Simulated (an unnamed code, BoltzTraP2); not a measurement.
## How the level of theory moves the band edges of BaCaSe2 (invented, alpha-NaFeO2 type): cost of one run

unnamed code; DFT PBE, spin-orbit coupling, plane waves, PAW. The cell holds 4 atoms.

Contents of input.yaml:

```yaml
crystal:
  lattice:
    - [2.1927994535, 1.2660131902, 7.1923026394]
    - [-2.1927994535, 1.2660131902, 7.1923026394]
    - [0.0, -2.5320268741, 7.1923025525]
  atoms:
    - { symbol: Ca, position: [1.0, 0.0, 0.0] }
    - { symbol: Ba, position: [0.5, 0.5, 0.5] }
    - { symbol: Se, position: [0.2587290376, 0.2587290376, 0.2587290376] }
    - { symbol: Se, position: [0.7412709624, 0.7412709624, 0.7412709624] }
kpoints:
  mp_grid: { grid: [9, 9, 9] }
hamiltonian:
  xc: pbe
  pseudopotentials: { kind: paw_fr }
scf:
  occupations: { method: gaussian, width: 0.01 }
output:
  forces: true
  stress: true
  eigenvalues: true
  populations: true
magnetization:
  noncollinear: true
  spin_orbit: true
```

Started as:

```bash
$ dft run input.yaml --threads 2 --pin off --max-ram 5120MiB --backend cpu --events-out ev --progress --plain --runs-dir out
```

The cutoff in use is 420 eV. For reference, a run of the same kind (4 atoms, 85 k-points, 32 bands and 2,383 plane waves; 7 SCF cycles) took 11 s and 0.62 GiB on the same hardware.

What time and memory should one allow on 2 threads of Intel Xeon Platinum 8259CL at 2.50GHz (Skylake/Cascade Lake), shared host?

A cutoff of 420 eV is a sphere of radius 10.5 Å⁻¹, so a cell of 120 Å³ holds about V·G³/6π² = 2,341 plane waves. Symmetry cuts the 9×9×9 mesh from 729 to 85 points. The run has 85 k-points, 64 bands, 2,383 plane waves and two-component spinors. Taking the work of a cycle as k-points × spins × bands × plane waves, that is 4 times the reference, or 44 s at the reference's 7 cycles. The run needed 9 SCF cycles, which makes it about 57 s. One copy of the wavefunctions takes 0.39 GiB at 16 bytes a coefficient, against 0.097 GiB in the reference; grids, projectors and work arrays come on top. Measured: about 66 s, with a peak of 1.3 GiB. The estimate holds within 25 %.

[Launcher and loader lines and one remark on files are left out of these logs.]

[Logs are printed without paths, hosts, clocks, repeated set-up lines and the standing remarks that a program may print on its own settings, such as how far it seeks lower states.]

[Hosts, paths, dates, database ids (printed as entryN), source tags and the programs' standing remarks are cut or masked in the printed files.]
